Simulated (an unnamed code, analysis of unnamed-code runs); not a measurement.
## Vibrations at C_i in SiC (F-43m)

The cell holds 55 atoms: 27 Si and 28 C. Cell: a = 9.290 Å, b = 9.290 Å, c = 9.290 Å, α = 60.0°, β = 60.0°, γ = 60.0°. It derives from SiC (space group F-43m). Nearest the centre at fractional (0.250, 0.917, 0.250): C55 at 0.76 Å, Si3 at 1.67 Å, Si19 at 1.67 Å, Si21 at 2.01 Å, C2 at 2.10 Å, Si33 at 2.11 Å, C34 at 2.17 Å, C4 at 2.32 Å. The cell carries charge −3.

```yaml
method: plane-wave PAW DFT, PBE; finite-displacement force constants among the atoms nearest to a defect, the others at rest; PAW set soft_1
program: unnamed code
settings: cutoff 420 eV, 1×1×1 k-mesh, smearing width 0.01 eV, host energy dense -443.581 eV/atom, host miss at planned k 0.250153 eV/atom, planned k 1x1x1 Gamma-centred, sites displaced 7, PAW set soft 1, cell from the host's, relaxed in a run of its own
cost: 1 run, 2.8 min in all on 4 threads of Arm Neoverse V1, shared host (the runs of this entry)
notes: The cell carries charge −3 in a uniform background. The run is spin-polarised, with a total moment of 1.00 μB a cell (absolute 1.15). One k-point samples the zone, so gaps and level spacings can miss the band edges. Limits: harmonic modes at zero temperature, the far atoms held, one cell of 55 atoms sampled at the zone centre, and PBE’s own bond lengths, which move frequencies by a few per cent.
atoms_displaced: 7
highest_modes: 1123, 887, 796, 766 cm⁻¹
highest_mode_lies_on: 2 C atoms, share 0.94
```

The highest mode among the displaced atoms lies at 1123 cm⁻¹, with a share of 0.94 on 2 C atoms. More than 3 % above the host's highest zone-centre mode (944 cm⁻¹, from a linear-response run of the host's unit cell, which may be at another functional or a lower cutoff, so it is good to some per cent) lie 1123 cm⁻¹ (2 C atoms). A mode above the host's spectrum can't spread into the crystal, and holding atoms can only lower the highest mode, so that one is local unless the host has higher modes off the zone centre.

[Logs are printed without paths, hosts, clocks, repeated set-up lines and the standing remarks that a program may print on its own settings, such as how far it seeks lower states.]

[Hosts, paths, dates, database ids (printed as entryN), source tags and the programs' standing remarks are cut or masked in the printed files.]
